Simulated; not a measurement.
Entries from a set of simulations; values are calculated unless marked as measured. Some values are withheld and marked by numbers in brackets.

```xyz
35
Lattice="17.690 0.000 0.000 0.000 19.634 0.000 0.000 0.000 2.521" Properties=species:S:1:pos:R:3 subject="Cu wire along [110], 35 atoms a period: bands along the axis" method="DFT PBE, plane waves, PAW; relaxation of a wire's period; PAW set soft_1 (and 1 further level or step)" program="unnamed code" settings_of_one_run="cutoff 420 eV, 1×1×32 k-mesh, Fermi-Dirac occupations, smearing width 0.05 eV, PAW set soft 1" cost="2 runs, 36 s in all on 1 × NVIDIA GB200 with 16 threads of Arm Neoverse V2, shared host (the runs of this entry)" notes="Values taken over the cell’s volume include its vacuum. The program’s warnings: band table not solved further." cell_length_pbe="2.521 Å" ballistic_conductance_by_band_crossings_a_lower_bound_pbe="[1]"
Cu    5.179    7.290    0.000
Cu    5.170    4.717    0.000
Cu    5.157    9.817    0.000
Cu    8.845    7.275    0.000
Cu    8.845    4.672    0.000
Cu    8.845    9.817    0.000
Cu   12.511    7.290    0.000
Cu   12.520    4.717    0.000
Cu   12.533    9.817    0.000
Cu    3.451    6.036    1.260
Cu    3.363    8.557    1.260
Cu    3.363   11.077    1.260
Cu    3.451   13.598    1.260
Cu    6.990    3.554    1.260
Cu    7.025    6.019    1.260
Cu    7.005    8.551    1.260
Cu    7.005   11.083    1.260
Cu    7.025   13.615    1.260
Cu    6.990   16.080    1.260
Cu   10.700    3.554    1.260
Cu   10.665    6.019    1.260
Cu   10.685    8.551    1.260
Cu   10.685   11.083    1.260
Cu   10.665   13.615    1.260
Cu   10.700   16.080    1.260
Cu   14.239    6.036    1.260
Cu   14.327    8.557    1.260
Cu   14.327   11.077    1.260
Cu   14.239   13.598    1.260
Cu    5.179   12.344    0.000
Cu    5.170   14.917    0.000
Cu    8.845   12.359    0.000
Cu    8.845   14.962    0.000
Cu   12.511   12.344    0.000
Cu   12.520   14.917    0.000
```

**Question.** What are the withheld values?

[1] ballistic conductance by band crossings, a lower bound, PBE (Cu wire along [110], 35 atoms a period): 22 G₀. Under PBE the cell's length is 2.52 Å, and the bands cross the Fermi level 22 times between Γ and Z, which gives a perfect wire at least 22 G₀ (opposite crossings within one step of the path cancel in such a count).

[Logs are printed without paths, hosts, clocks, repeated set-up lines and the standing remarks that a program may print on its own settings, such as how far it seeks lower states.]

[Hosts, paths, dates, database ids (printed as entryN), source tags and the programs' standing remarks are cut or masked in the printed files.]
